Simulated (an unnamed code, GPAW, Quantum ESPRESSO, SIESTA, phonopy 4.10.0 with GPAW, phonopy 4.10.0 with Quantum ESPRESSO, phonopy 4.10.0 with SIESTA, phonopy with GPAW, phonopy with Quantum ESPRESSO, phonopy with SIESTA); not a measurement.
# RbSnH3 (Pm-3m): frozen phonons in the unit cell

Wanted: relaxed cell and Γ modes of RbSnH3 (Pm-3m), from more than one program.

Main program and level: Quantum ESPRESSO 7.5; DFT PBEsol, plane waves, GBRV ultrasoft pseudopotentials (first level).

This is a report of a sequence of runs, with most program output left out.

The structure was built from a prototype and need not be the compound's stable phase.

## 1. The structure

It takes space group Pm-3m (No. 221, cubic). The conventional cell has a = 4.520 Å, b = 4.520 Å, c = 4.520 Å, α = 90.00°, β = 90.00°, γ = 90.00°. Nearest to Rb lie 12 H at 3.20 Å. Sn has 6 H at 2.26 Å nearest. Nearest to H lie 2 Sn at 2.26 Å and 4 Rb at 3.20 Å and 8 H at 3.20 Å. Farther neighbours are not listed.

Structure file:

```cif
data_structure
_symmetry_space_group_name_H-M 'Pm-3m'
_symmetry_Int_Tables_number 221
_cell_length_a 4.5202
_cell_length_b 4.5202
_cell_length_c 4.5202
_cell_angle_alpha 90.000
_cell_angle_beta 90.000
_cell_angle_gamma 90.000
_cell_volume 92.36
loop_
_atom_site_label
_atom_site_type_symbol
_atom_site_symmetry_multiplicity
_atom_site_Wyckoff_symbol
_atom_site_fract_x
_atom_site_fract_y
_atom_site_fract_z
_atom_site_occupancy
Rb1 Rb 1 a 0.00000 0.00000 0.00000 1
Sn1 Sn 1 b 0.50000 0.50000 0.50000 1
H1 H 3 c 0.50000 0.50000 0.00000 1
```

## 2. A first look

A cheap run with smearing and empty bands tells whether the crystal has a gap, which sets the smearing width and the k meshes later on.

This step: DFT PBEsol, scalar-relativistic, plane waves, PAW; PAW set soft_1 (unnamed code).

File input.yaml:

```yaml
crystal:
  lattice:
    - [4.5202, 0.0, 0.0]
    - [0.0, 4.5202, 0.0]
    - [0.0, 0.0, 4.5202]
  atoms:
    - { symbol: Rb, position: [0.0, 0.0, 0.0] }
    - { symbol: Sn, position: [0.5, 0.5, 0.5] }
    - { symbol: H, position: [0.5, 0.5, 0.0] }
    - { symbol: H, position: [0.5, 0.0, 0.5] }
    - { symbol: H, position: [0.0, 0.5, 0.5] }
kpoints:
  mp_grid: { grid: [4, 4, 4] }
hamiltonian:
  xc: pbesol
  pseudopotentials: { kind: paw, paw: { folder: soft_1 }, xc_functional: pbe }
scf:
  occupations: { method: gaussian, width: 0.1 }
output:
  forces: true
  stress: true
  eigenvalues: true
```

Run with:

```
$ dft run input.yaml --threads 2 --pin off --max-ram 5120MiB --backend cpu --events-out ev --progress --plain --runs-dir out
```

It took 2.3 s on 2 threads of Arm Neoverse N1, shared host; peak memory 0.3 GiB.

Numbers from this step:

```yaml
pressure: -2.601 GPa
volume_per_atom: 18.47 Å³
gap_on_the_k_mesh: 0 eV
```

No gap opens on this mesh, so smearing is kept; the start stands at -2.6 GPa.

## 3. Relaxing the cell, Quantum ESPRESSO PBEsol

A level has its own equilibrium cell, which is sought here; levels that aren't relaxed below take the first one's cell. Plane waves with GBRV ultrasoft potentials: the basis doesn't move with the atoms and converges with the cutoff.

This step: DFT PBEsol, plane waves, GBRV ultrasoft pseudopotentials (Quantum ESPRESSO 7.5).

File relax.py:

```python
import os
import numpy as np
from ase.io import read, write
from ase.calculators.espresso import Espresso, EspressoProfile
from ase.constraints import FixSymmetry
from ase.optimize import BFGS
from ase.filters import FrechetCellFilter

def calculator(label):
    return Espresso(profile=EspressoProfile(command='mpirun -n 2 pw.x -nk 2', pseudo_dir=os.path.abspath('pseudo')), directory=label,
                    pseudopotentials={'Rb': 'Rb.upf', 'Sn': 'Sn.upf', 'H': 'H.upf'}, kpts=(8, 8, 8),
                    input_data=dict(ecutwfc=54.0, ecutrho=324.0, occupations='smearing', smearing='fd', degauss=0.00735, conv_thr=1e-10,
                                    mixing_beta=0.7, electron_maxstep=200, tprnfor=True, tstress=True))

atoms = read('POSCAR')
atoms.set_constraint(FixSymmetry(atoms, symprec=1e-3))
atoms.calc = calculator('relax')
opt = BFGS(FrechetCellFilter(atoms), trajectory='relax.traj')
if not opt.run(fmax=0.002, steps=80):
    raise RuntimeError('relaxation not converged')
print('cell', atoms.cell.cellpar().round(4), 'volume per atom', round(atoms.get_volume() / len(atoms), 4))
```

File POSCAR:

```
Rb Sn H 
 1.0000000000000000
     4.5202000000000000    0.0000000000000000    0.0000000000000000
     0.0000000000000000    4.5202000000000000    0.0000000000000000
     0.0000000000000000    0.0000000000000000    4.5202000000000000
 Rb  Sn  H  
   1   1   3
Direct
  0.0000000000000000  0.0000000000000000  0.0000000000000000
  0.5000000000000000  0.5000000000000000  0.5000000000000000
  0.5000000000000000  0.5000000000000000  0.0000000000000000
  0.5000000000000000  0.0000000000000000  0.5000000000000000
  0.0000000000000000  0.5000000000000000  0.5000000000000000
```

Run with:

```
$ python relax.py
```

The steps of the relaxation:

| step | energy less that of the first step (eV) | volume (Å³) |
| --- | --- | --- |
| 1 | 0.0000 | 92.36 |
| 2 | -0.0058 | 92.05 |
| 3 | -0.1089 | 81.64 |
| 4 | -0.1063 | 80.33 |
| 5 | -0.1069 | 80.50 |

| conventional cell, symmetrised | before | after | change |
| --- | --- | --- | --- |
| a (Å) | 4.520 | 4.318 | -4.5 % |
| b (Å) | 4.520 | 4.318 | -4.5 % |
| c (Å) | 4.520 | 4.318 | -4.5 % |
| volume (Å³/atom) | 18.47 | 16.10 | -12.8 % |

The relaxed structure:

```xyz
5
Lattice="4.3178 0.0000 0.0000 0.0000 4.3178 0.0000 0.0000 0.0000 4.3178" Properties=species:S:1:pos:R:3 pbc="T T T"
Rb    0.0000    0.0000    0.0000
Sn    2.1589    2.1589    2.1589
H     2.1589    2.1589    0.0000
H     2.1589    0.0000    2.1589
H     0.0000    2.1589    2.1589
```

Worked out from the results:

```
volume per atom : 16.10 Å³
```

The cutoff is raised for this step, since the stress converges more slowly than the forces and a low one would shrink the cell.

## 4. Forces on displaced atoms, Quantum ESPRESSO PBEsol (own cell)

At the zone centre all cells move alike, so single atoms of the unit cell are moved, by 0.01 Å along the few directions that symmetry leaves unlike.

File forces.py:

```python
import os
import numpy as np
from ase.io import read, write
from ase.calculators.espresso import Espresso, EspressoProfile
from glob import glob

def calculator(label):
    return Espresso(profile=EspressoProfile(command='mpirun -n 2 pw.x -nk 2', pseudo_dir=os.path.abspath('pseudo')), directory=label,
                    pseudopotentials={'Rb': 'Rb.upf', 'Sn': 'Sn.upf', 'H': 'H.upf'}, kpts=(8, 8, 8),
                    input_data=dict(ecutwfc=40.0, ecutrho=240.0, occupations='smearing', smearing='fd', degauss=0.00735, conv_thr=1e-10,
                                    mixing_beta=0.7, electron_maxstep=200, tprnfor=True, tstress=False))

forces = []
for name in sorted(glob('POSCAR-*')):
    atoms = read(name, format='vasp')
    atoms.calc = calculator(name.replace('POSCAR', 'disp'))
    forces.append(atoms.get_forces())
    print(name, 'energy', round(atoms.get_potential_energy(), 6), 'eV  largest force', round(float(abs(forces[-1]).max()), 5), 'eV/A', flush=True)
np.save('forces.npy', np.array(forces))
```

File POSCAR:

```
Rb Sn H 
 1.0000000000000000
     4.3178167999999975    0.0000000000000000    0.0000000000000000
     0.0000000000000000    4.3178167999999975    0.0000000000000000
     0.0000000000000000    0.0000000000000000    4.3178167999999975
 Rb  Sn  H  
   1   1   3
Direct
  0.0000000000000000  0.0000000000000000  0.0000000000000000
  0.5000000000000000  0.5000000000000000  0.5000000000000000
  0.5000000000000000  0.5000000000000000  0.0000000000000000
  0.5000000000000000  0.0000000000000000  0.5000000000000000
  0.0000000000000000  0.5000000000000000  0.5000000000000000
```

File displace.py:

```python
import phonopy
from phonopy.interface.calculator import read_crystal_structure, write_supercells_with_displacements

cell, info = read_crystal_structure('POSCAR', interface_mode='vasp')
ph = phonopy.Phonopy(cell, supercell_matrix=[1, 1, 1], primitive_matrix='P')
ph.generate_displacements(distance=0.01)
write_supercells_with_displacements('vasp', ph.supercell, ph.supercells_with_displacements)
ph.save('phonopy_disp.yaml')
print(len(ph.supercells_with_displacements), 'displaced supercells of', len(ph.supercell), 'atoms')
```

Run with:

```
$ python displace.py
$ python forces.py
```

The largest force components lie between 0.017 and 0.036 eV/Å. The forces are taken at 40 Ry, well under the cutoff of the relaxation, so they carry a larger basis error.

## 5. From forces to phonons, Quantum ESPRESSO PBEsol (own cell)

Forces over shifts give the constants, symmetry fills in the rest, and the drift of the forces is removed so that the acoustic modes vanish at Γ.

File phonons.py:

```python
import numpy as np
import phonopy

ph = phonopy.load('phonopy_disp.yaml', produce_fc=False, is_nac=False)
f = np.load('forces.npy')
ph.forces = f - f.mean(axis=1, keepdims=True)
ph.produce_force_constants()
ph.symmetrize_force_constants()
ph.run_qpoints([[0, 0, 0]])
print('THz', np.round(ph.qpoints.frequencies[0], 3))
ph.set_irreps([0, 0, 0], degeneracy_tolerance=0.05)
ph.show_irreps()
```

Run with:

```
$ python phonons.py
```

Worked out from the results:

* highest optical zone-centre mode (no LO-TO term): 587.3 cm⁻¹
* lowest optical zone-centre mode: -1141 cm⁻¹

No LO-TO term; unit eigenvectors of the mass-weighted matrix. The modes at Γ (shares of kinetic energy by element, %) (negative means imaginary):

| mode | frequency (cm⁻¹) | symmetry | Rb % | Sn % | H % |
| --- | --- | --- | --- | --- | --- |
| 1 | -1140.6 | T1u | 0 | 0 | 99 |
| 2 | -1140.6 | T1u | 0 | 0 | 99 |
| 3 | -1140.6 | T1u | 0 | 0 | 99 |
| 4 | 0.0 | T1u | 41 | 57 | 1 |
| 5 | 0.0 | T1u | 41 | 57 | 1 |
| 6 | 0.0 | T1u | 41 | 57 | 1 |
| 7 | 82.8 | T1u | 59 | 41 | 1 |
| 8 | 82.8 | T1u | 59 | 41 | 1 |
| 9 | 82.8 | T1u | 59 | 41 | 1 |
| 10 | 573.2 | T2u | 0 | 0 | 100 |
| 11 | 573.2 | T2u | 0 | 0 | 100 |
| 12 | 573.2 | T2u | 0 | 0 | 100 |
| 13 | 587.3 | T1u | 0 | 1 | 99 |
| 14 | 587.3 | T1u | 0 | 1 | 99 |
| 15 | 587.3 | T1u | 0 | 1 | 99 |

Displacements in mode 2 (-1140.6 cm⁻¹), the largest set to 1:
```
Rb1  0.00  0.00  0.00
Sn2  0.00 -0.01  0.00
H3   0.00 -0.03 -0.01
H4   0.00  1.00  0.00
H5   0.00 -0.03  0.00
```

Displacements in mode 10 (573.2 cm⁻¹), the largest set to 1:
```
Rb1  0.00  0.00  0.00
Sn2  0.00  0.00  0.00
H3   0.02  1.00  0.00
H4  -0.02  0.00  0.00
H5   0.00 -1.00  0.00
```

The lowest optical mode at Γ is imaginary, 1141i cm⁻¹.

## 6. Displaced cells, GPAW LDA

Plane waves don't move with the atoms and converge with the cutoff; the PAW setups add fixed atomic parts.

This step: DFT LDA, scalar-relativistic, plane waves, GPAW PAW setups (GPAW 26.7.0).

File forces.py:

```python
import os
import numpy as np
from ase.io import read, write
from gpaw import GPAW, PW, FermiDirac
from glob import glob
from ase.parallel import parprint, world

def calculator(label):
    return GPAW(mode=PW(650), xc='LDA', kpts={'size': (8, 8, 8), 'gamma': True}, occupations=FermiDirac(0.1),
                convergence={'forces': 1e-4, 'density': 1e-7}, maxiter=200, txt=label + '.txt')

forces = []
for name in sorted(glob('POSCAR-*')):
    atoms = read(name, format='vasp')
    atoms.calc = calculator(name.replace('POSCAR', 'disp'))
    forces.append(atoms.get_forces())
    parprint(name, 'energy', round(atoms.get_potential_energy(), 6), 'eV  largest force', round(float(abs(forces[-1]).max()), 5), 'eV/A', flush=True)
if world.rank == 0:
    np.save('forces.npy', np.array(forces))
```

POSCAR is that of step 4.

displace.py is that of step 4.

Run with:

```
$ python displace.py
$ mpirun -n 2 gpaw python forces.py
```

Worked out from the results:

| Quantity | Value |
| --- | --- |
| net force left over, by displaced cell | 0, 0, 0 eV/Å |

The largest force components lie between 0.016 and 0.039 eV/Å.

## 7. Force constants by phonopy, GPAW LDA

phonons.py is that of step 5.

Run with:

```
$ python phonons.py
```

Worked out from the results:

| Quantity | Value |
| --- | --- |
| highest optical zone-centre mode (no LO-TO term) | 584.4 cm⁻¹ |
| lowest optical zone-centre mode | -1169 cm⁻¹ |

No LO-TO term; unit eigenvectors of the mass-weighted matrix. Modes at Γ, with each element's share of the kinetic energy (negative means imaginary):

| mode | frequency (cm⁻¹) | symmetry | Rb % | Sn % | H % |
| --- | --- | --- | --- | --- | --- |
| 1 | -1169.4 | T1u | 0 | 1 | 99 |
| 2 | -1169.4 | T1u | 0 | 1 | 99 |
| 3 | -1169.4 | T1u | 0 | 1 | 99 |
| 4 | 0.0 | T1u | 41 | 57 | 1 |
| 5 | 0.0 | T1u | 41 | 57 | 1 |
| 6 | 0.0 | T1u | 41 | 57 | 1 |
| 7 | 79.2 | T1u | 59 | 41 | 1 |
| 8 | 79.2 | T1u | 59 | 41 | 1 |
| 9 | 79.2 | T1u | 59 | 41 | 1 |
| 10 | 571.4 | T2u | 0 | 0 | 100 |
| 11 | 571.4 | T2u | 0 | 0 | 100 |
| 12 | 571.4 | T2u | 0 | 0 | 100 |
| 13 | 584.4 | T1u | 0 | 1 | 99 |
| 14 | 584.4 | T1u | 0 | 1 | 99 |
| 15 | 584.4 | T1u | 0 | 1 | 99 |

The highest optical mode goes from 587.3 cm⁻¹ in the first level to 584.4 cm⁻¹ in the same cell, which was relaxed with PBEsol and not with LDA.

## 8. Side by side: Quantum ESPRESSO PBEsol GBRV ultrasoft 40 (own cell) and GPAW LDA 650

Both runs label their modes, so like is set beside like.

Numbers from this step:

```
root-mean-square difference : 14.61 cm⁻¹
largest difference          : 28.79 cm⁻¹
```

Optical modes, paired by symmetry label. Frequencies side by side, by row:

| q (reciprocal lattice) | mode | Quantum ESPRESSO PBEsol GBRV ultrasoft 40 (own cell) (cm⁻¹) | GPAW LDA 650 (cm⁻¹) |
| --- | --- | --- | --- |
| 0 0 0 | 1 | -1141 | -1169 |
| 0 0 0 | 2 | -1141 | -1169 |
| 0 0 0 | 3 | -1141 | -1169 |
| 0 0 0 | 7 | 82.8 | 79.15 |
| 0 0 0 | 8 | 82.8 | 79.15 |
| 0 0 0 | 9 | 82.8 | 79.15 |
| 0 0 0 | 10 | 573.2 | 571.4 |
| 0 0 0 | 11 | 573.2 | 571.4 |
| 0 0 0 | 12 | 573.2 | 571.4 |
| 0 0 0 | 13 | 587.3 | 584.4 |
| 0 0 0 | 14 | 587.3 | 584.4 |
| 0 0 0 | 15 | 587.3 | 584.4 |

The largest difference on the solved modes is 28.8 cm⁻¹, 2.5 % of the first level's largest frequency in size, on a mode that goes from 1141i to 1169i cm⁻¹.

## 9. Relaxing the cell, SIESTA PBEsol DZP

A level has its own equilibrium cell, which is sought here; levels that aren't relaxed below take the first one's cell. Strictly confined atomic orbitals (DZP) keep the basis small; forces then carry an error of the basis and a ripple from the real-space grid.

This step: DFT PBEsol, numerical atomic orbitals (DZP), PseudoDojo norm-conserving pseudopotentials converted to PSML (SIESTA 5.4.2).

File relax.py:

```python
import os
import numpy as np
from ase.io import read, write
from ase.units import Rydberg
from ase.calculators.siesta import Siesta
from ase.calculators.siesta.parameters import Species
from ase.constraints import FixSymmetry
from ase.optimize import BFGS
from ase.filters import FrechetCellFilter

def calculator(label):
    return Siesta(label='siesta', directory=label, command='mpirun -n 2 siesta < PREFIX.fdf > PREFIX.out', xc='PBEsol', basis_set='DZP',
                  energy_shift=0.02 * Rydberg, mesh_cutoff=800 * Rydberg, spin='non-polarized', pseudo_path=os.path.abspath('pseudo'), symlink_pseudos=True,
                  species=[Species(symbol=e, basis_set='DZP', pseudopotential=e + '.psml') for e in ['Rb', 'Sn', 'H']],
                  fdf_arguments={'kgrid.MonkhorstPack': ['8 0 0 0.0', '0 8 0 0.0', '0 0 8 0.0'], 'SCF.DM.Tolerance': 1e-6, 'MaxSCFIterations': 200, 'SCF.MustConverge': True,
                                 'ElectronicTemperature': '0.1 eV', 'SCF.Mixer.Weight': 0.2, 'SCF.Mixer.History': 8, 'Diag.ParallelOverK': True,
                                 'Grid.CellSampling': ['0.5 0.5 0.0', '0.5 0.0 0.5', '0.0 0.5 0.5']})

atoms = read('POSCAR')
atoms.set_constraint(FixSymmetry(atoms, symprec=1e-3))
atoms.calc = calculator('relax')
opt = BFGS(FrechetCellFilter(atoms), trajectory='relax.traj')
if not opt.run(fmax=0.002, steps=80):
    raise RuntimeError('relaxation not converged')
print('cell', atoms.cell.cellpar().round(4), 'volume per atom', round(atoms.get_volume() / len(atoms), 4))
```

POSCAR is that of step 6.

Run with:

```
$ python relax.py
```

Relaxation path:

| step | energy less that of the first step (eV) | volume (Å³) |
| --- | --- | --- |
| 1 | 0.0000 | 80.50 |
| 2 | -0.0011 | 80.39 |
| 3 | -0.0182 | 75.71 |
| 4 | -0.0198 | 76.80 |

| conventional cell, symmetrised | before | after | change |
| --- | --- | --- | --- |
| a (Å) | 4.318 | 4.251 | -1.6 % |
| b (Å) | 4.318 | 4.251 | -1.6 % |
| c (Å) | 4.318 | 4.251 | -1.6 % |
| volume (Å³/atom) | 16.10 | 15.36 | -4.6 % |

The relaxed structure:

```cif
data_structure
_symmetry_space_group_name_H-M 'P 1'
_symmetry_Int_Tables_number 1
_cell_length_a 4.2506
_cell_length_b 4.2506
_cell_length_c 4.2506
_cell_angle_alpha 90.000
_cell_angle_beta 90.000
_cell_angle_gamma 90.000
_cell_volume 76.80
loop_
_atom_site_label
_atom_site_type_symbol
_atom_site_fract_x
_atom_site_fract_y
_atom_site_fract_z
_atom_site_occupancy
Rb1 Rb 0.00000 0.00000 0.00000 1
Sn2 Sn 0.50000 0.50000 0.50000 1
H3 H 0.50000 0.50000 0.00000 1
H4 H 0.50000 0.00000 0.50000 1
H5 H 0.00000 0.50000 0.50000 1
```

Worked out from the results:

* volume per atom: 15.36 Å³

Its volume is 4.6 % below that of the first level, more than one functional should allow: the basis or the potentials of one of the two are at fault.

## 10. Forces on displaced atoms, SIESTA PBEsol DZP (own cell)

File forces.py:

```python
import os
import numpy as np
from ase.io import read, write
from ase.units import Rydberg
from ase.calculators.siesta import Siesta
from ase.calculators.siesta.parameters import Species
from glob import glob

def calculator(label):
    return Siesta(label='siesta', directory=label, command='mpirun -n 2 siesta < PREFIX.fdf > PREFIX.out', xc='PBEsol', basis_set='DZP',
                  energy_shift=0.02 * Rydberg, mesh_cutoff=800 * Rydberg, spin='non-polarized', pseudo_path=os.path.abspath('pseudo'), symlink_pseudos=True,
                  species=[Species(symbol=e, basis_set='DZP', pseudopotential=e + '.psml') for e in ['Rb', 'Sn', 'H']],
                  fdf_arguments={'kgrid.MonkhorstPack': ['8 0 0 0.0', '0 8 0 0.0', '0 0 8 0.0'], 'SCF.DM.Tolerance': 1e-6, 'MaxSCFIterations': 200, 'SCF.MustConverge': True,
                                 'ElectronicTemperature': '0.1 eV', 'SCF.Mixer.Weight': 0.2, 'SCF.Mixer.History': 8, 'Diag.ParallelOverK': True,
                                 'Grid.CellSampling': ['0.5 0.5 0.0', '0.5 0.0 0.5', '0.0 0.5 0.5']})

forces = []
for name in sorted(glob('POSCAR-*')):
    atoms = read(name, format='vasp')
    atoms.calc = calculator(name.replace('POSCAR', 'disp'))
    forces.append(atoms.get_forces())
    print(name, 'energy', round(atoms.get_potential_energy(), 6), 'eV  largest force', round(float(abs(forces[-1]).max()), 5), 'eV/A', flush=True)
np.save('forces.npy', np.array(forces))
```

File POSCAR:

```
Rb Sn H 
 1.0000000000000000
     4.2505779999999991    0.0000000000000000    0.0000000000000000
     0.0000000000000000    4.2505779999999991    0.0000000000000000
     0.0000000000000000    0.0000000000000000    4.2505779999999991
 Rb  Sn  H  
   1   1   3
Direct
  0.0000000000000000  0.0000000000000000  0.0000000000000000
  0.5000000000000000  0.5000000000000000  0.5000000000000000
  0.5000000000000000  0.5000000000000000  0.0000000000000000
  0.5000000000000000  0.0000000000000000  0.5000000000000000
  0.0000000000000000  0.5000000000000000  0.5000000000000000
```

displace.py is that of step 6.

Run with:

```
$ python displace.py
$ python forces.py
```

Worked out from the results:

```yaml
net_force_left_over_by_displaced_cell: 1.00e-5, 1.30e-4, 9.10e-4 eV/Å
```

The largest force components lie between 0.017 and 0.039 eV/Å.

## 11. From forces to phonons, SIESTA PBEsol DZP (own cell)

phonons.py is that of step 7.

Run with:

```
$ python phonons.py
```

Worked out from the results:

```
highest optical zone-centre mode (no LO-TO term) : 614.4 cm⁻¹
lowest optical zone-centre mode                  : -1143 cm⁻¹
```

No LO-TO term; unit eigenvectors of the mass-weighted matrix. Modes at Γ, with each element's share of the kinetic energy (negative means imaginary):

| mode | frequency (cm⁻¹) | symmetry | Rb % | Sn % | H % |
| --- | --- | --- | --- | --- | --- |
| 1 | -1143.0 | T1u | 0 | 1 | 99 |
| 2 | -1143.0 | T1u | 0 | 1 | 99 |
| 3 | -1143.0 | T1u | 0 | 1 | 99 |
| 4 | 0.0 | T1u | 41 | 57 | 1 |
| 5 | 0.0 | T1u | 41 | 57 | 1 |
| 6 | 0.0 | T1u | 41 | 57 | 1 |
| 7 | 88.0 | T1u | 59 | 41 | 0 |
| 8 | 88.0 | T1u | 59 | 41 | 0 |
| 9 | 88.0 | T1u | 59 | 41 | 0 |
| 10 | 603.9 | T2u | 0 | 0 | 100 |
| 11 | 603.9 | T2u | 0 | 0 | 100 |
| 12 | 603.9 | T2u | 0 | 0 | 100 |
| 13 | 614.4 | T1u | 0 | 1 | 99 |
| 14 | 614.4 | T1u | 0 | 1 | 99 |
| 15 | 614.4 | T1u | 0 | 1 | 99 |

The highest optical mode goes from 587 cm⁻¹ in the first level to 614 cm⁻¹, in a cell 4.6 % smaller, which alone would push it that way.

## 12. The two compared: Quantum ESPRESSO PBEsol GBRV ultrasoft 40 (own cell) and SIESTA PBEsol DZP (own cell)

Numbers from this step:

| Property | Result |
| --- | --- |
| root-mean-square difference | 20.64 cm⁻¹ |
| largest difference | 30.63 cm⁻¹ |

(Continued in part 2 of 2.)

[Host names and launcher messages were left out of these logs when they were recorded.]

[Logs are printed without paths, hosts, clocks, repeated set-up lines and the standing remarks that a program may print on its own settings, such as how far it seeks lower states.]

[Hosts, paths, dates, database ids (printed as entryN), source tags and the programs' standing remarks are cut or masked in the printed files.]
